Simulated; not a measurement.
# Simulated STM of Rh(100)-p(2x2)-Na surface alloy, part 2 of 2

Wanted: filled- and empty-state images of Rh(100)-p(2x2)-Na surface alloy.

Plane-wave DFT, PBE-D3(BJ), built-in PAW (the session's first sound run).

So far, work function, upper face (eV): step 2 (relaxation) 3.65.

## 3. Images and spectra (continued)

Band density in the ca plane at fractional y = 0.500, with atoms of Rh and Na within 0.2 Å of it.

Ten steps, logarithmic in the rise over the least value, from '0' (0.0 Å⁻³) to '9' (2.4 Å⁻³), each cell a mean:
```
01122213578764211368998632100000000000000000
01223222356643211246886431100000000000000000
01233321133321222124554321000000000000000000
01233321123211222222332211000000000000000000
01233321245432222211111100000000000000000000
01122212467753212110000000000000000000000000
01122113688874211100000210000000000000000000
01122212578764211110000110000000000000000000
01223222356642222211110000000000000000000000
01233321123321223211222110000000000000000000
01233321123221222223443211000000000000000000
01233322245432222135765321000000000000000000
01122212467753211257987532100000000000000000
01122113689875211379998642100000000000000000
```
Columns run along c (16.0 Å, from fractional 0.28 to 0.97 of the cell), rows up along a (5.4 Å). Atoms in or near the plane, at fractional coordinates: Rh at (0.44, 0.00), Rh at (0.44, 0.50), Rh at (0.60, 0.00), Na at (0.65, 0.50).

By hand: a state at energy E under a flat barrier decays with κ = 0.512 √(barrier in eV) Å⁻¹. For the window at +0.3 V the mean barrier is 3.68 − (+0.15) = 3.53 eV, so κ = 0.96 Å⁻¹ for states at the zone centre; the fit gives 1.00 Å⁻¹. It is larger, as for states with momentum along the surface, which decay faster.

Over the biases and setpoints the corrugation runs from 0.017 to 0.38 Å.

## 4. A changed input

A run with a changed input: it repeats the earlier run that gave the images with kpoints.mp_grid.grid from [12, 12, 1] to [3, 3, 1]; its output block differs too.

Input file input.yaml:

```yaml
crystal:
  lattice:
    - [5.374011537, 0.0, 0.0]
    - [0.0, 5.374011537, 0.0]
    - [0.0, 0.0, 23.384]
  atoms:
    - { symbol: Rh, position: [0.25, 0.25, 0.3634964078] }
    - { symbol: Rh, position: [0.25, 0.75, 0.3634964078] }
    - { symbol: Rh, position: [0.75, 0.25, 0.3634964078] }
    - { symbol: Rh, position: [0.75, 0.75, 0.3634964078] }
    - { symbol: Rh, position: [0.0, 0.0, 0.444748546] }
    - { symbol: Rh, position: [0.0, 0.5, 0.444748546] }
    - { symbol: Rh, position: [0.5, 0.0, 0.444748546] }
    - { symbol: Rh, position: [0.5, 0.5, 0.444748546] }
    - { symbol: Rh, position: [0.2526108972, 0.2526108972, 0.5262221238] }
    - { symbol: Rh, position: [0.2526108972, 0.7473891028, 0.5262221238] }
    - { symbol: Rh, position: [0.7473891028, 0.2526108972, 0.5262221238] }
    - { symbol: Rh, position: [0.7473891028, 0.7473891028, 0.5262221238] }
    - { symbol: Rh, position: [0.0, 0.0, 0.6034735426] }
    - { symbol: Rh, position: [0.0, 0.5, 0.6022538857] }
    - { symbol: Rh, position: [0.5, 0.0, 0.6022538857] }
    - { symbol: Na, position: [0.5, 0.5, 0.6500003117] }
kpoints:
  mp_grid: { grid: [3, 3, 1] }
hamiltonian:
  xc: pbe
  dispersion: d3bj
scf:
  occupations: { method: fermi_dirac, width: 0.05 }
  convergence: { dr2_threshold: 1.0e-09 }
  n_extra_bands: 31
efield:
  axis: 3
  dipole_correction: true
  ramp_position: 0.97
  ramp_width: 0.06
output:
  band_densities: [{ e_range: [-1.0, 0] }, { e_range: [0, 1.0] }]
  write_potential: true
  write_density: true
  volumetric_format: npy
```

Run with:

```bash
$ dft run input.yaml --threads 4 --pin off --max-ram 6144MiB --backend cpu --events-out ev --progress --plain --runs-dir out
```

Wall time 13 s (4 threads of AMD EPYC 7B13 (Zen 3), shared host); peak memory 1.7 GiB.

| quantity | this run | earlier run | difference |
| --- | --- | --- | --- |
| work function, upper face (eV) | 3.563 | 3.675 | -0.11 |
| work function, lower face (eV) | 4.992 | 5.066 | -0.074 |
| dipole along the normal (e·Å) | 0.2281 | 0.2220 | 0.0061 |
| decay constant at -1 V (Å⁻¹) | 1.106 | 1.071 | 0.035 |
| corrugation at -1 V, setpoint from 2.5 Å (Å) | 0.1551 | 0.07550 | 0.080 |
| decay constant at +1 V (Å⁻¹) | 0.8770 | 0.9587 | -0.082 |
| corrugation at +1 V, setpoint from 2.5 Å (Å) | 0.2179 | 0.1928 | 0.025 |

What moves beyond 0.01 in its unit (for the dipole 0.5 % and 5e-5 e·Å, for corrugations under 0.1 Å a tenth of their size): work function, upper face (-0.113 eV), corrugation at -1 V, setpoint from 2.5 Å (+0.0796 Å), decay constant at +1 V (-0.0817 Å⁻¹), work function, lower face (-0.0741 eV) and dipole along the normal (+0.00614 e·Å), among others.

The change shows in the results, which are not taken further.

## 5. A changed input

An input spoilt on purpose, to show how the run answers: it repeats the earlier run that gave the images with efield.amplitude to 1.5, and scf.max_iter set to 80; its output block differs too.

input.yaml: that of step 4 with these lines changed.

```diff
@@ -23,3 +23,3 @@
 kpoints:
-  mp_grid: { grid: [3, 3, 1] }
+  mp_grid: { grid: [12, 12, 1] }
 hamiltonian:
@@ -31,2 +31,3 @@
   n_extra_bands: 31
+  max_iter: 80
 efield:
@@ -36,2 +37,3 @@
   ramp_width: 0.06
+  amplitude: 1.5
 output:
```

Elapsed: 2.3 min, on 4 threads; peak memory 4.3 GiB; 8.7 min of CPU time.

| quantity | this run | earlier run | difference |
| --- | --- | --- | --- |
| dipole along the normal (e·Å) | 2.461 | 0.2220 | 2.2 |
| decay constant at -1 V (Å⁻¹) | 1.620 | 1.071 | 0.55 |
| corrugation at -1 V, setpoint from 2.5 Å (Å) | 0.1187 | 0.07550 | 0.043 |
| decay constant at +1 V (Å⁻¹) | 1.548 | 0.9587 | 0.59 |
| corrugation at +1 V, setpoint from 2.5 Å (Å) | 0.09218 | 0.1928 | -0.10 |

The applied field differs between the two, so the dipoles differ in any case.

Besides the dipole, what moves beyond 0.01 in its unit (for the dipole 0.5 % and 5e-5 e·Å, for corrugations under 0.1 Å a tenth of their size): decay constant at +1 V (+0.589 Å⁻¹), decay constant at -1 V (+0.55 Å⁻¹), corrugation at +1 V, setpoint from 2.5 Å (-0.101 Å) and corrugation at -1 V, setpoint from 2.5 Å (+0.0432 Å).

In so strong a field the program warns of density in the ramp of the sawtooth; these numbers are not the system's.

## 6. Results

| Item | Value |
| --- | --- |
| work function | 3.68 eV |
| filled states, sample bias -0.3 V, setpoint the mean density at 2.5 Å | corrugation 0.075 Å, highest over Rh |
| filled states, sample bias -0.3 V, setpoint the mean density at 4 Å | corrugation 0.017 Å, highest over Rh |
| filled states, sample bias -1 V, setpoint the mean density at 2.5 Å | corrugation 0.076 Å, highest over Rh |
| filled states, sample bias -1 V, setpoint the mean density at 4 Å | corrugation 0.027 Å, highest over Rh |
| filled states, sample bias -2 V, setpoint the mean density at 2.5 Å | corrugation 0.049 Å, highest over Rh |
| filled states, sample bias -2 V, setpoint the mean density at 4 Å | corrugation 0.033 Å, highest over Na |
| empty states, sample bias +0.3 V, setpoint the mean density at 2.5 Å | corrugation 0.28 Å, highest over Na |
| empty states, sample bias +0.3 V, setpoint the mean density at 4 Å | corrugation 0.23 Å, highest over Na |
| empty states, sample bias +1 V, setpoint the mean density at 2.5 Å | corrugation 0.19 Å, highest over Na |
| empty states, sample bias +1 V, setpoint the mean density at 4 Å | corrugation 0.14 Å, highest over Na |
| empty states, sample bias +2 V, setpoint the mean density at 2.5 Å | corrugation 0.38 Å, highest over Na |
| empty states, sample bias +2 V, setpoint the mean density at 4 Å | corrugation 0.24 Å, highest over Na |

**Reading.** The bright spots lie over Rh or, by bias and height, over Na in the filled states and over Na in the empty states, with corrugations from 0.017 to 0.38 Å. Between 3 and 5 Å the density falls as exp(−2κz) with κ from 0.80 to 1.09 Å⁻¹, so the current drops by a factor of 4.9 to 8.8 per ångström. The Tersoff-Hamann model takes an s-wave tip and leaves out forces between tip and sample. Images nearer than 3 Å are at the edge of what it can describe. The in-plane cell was held at the value typed in, not relaxed. Spin-orbit coupling is left out, which matters for the bands of elements this heavy.

[Logs are printed without paths, hosts, clocks, repeated set-up lines and the standing remarks that a program may print on its own settings, such as how far it seeks lower states.]

[Hosts, paths, dates, database ids (printed as entryN), source tags and the programs' standing remarks are cut or masked in the printed files.]
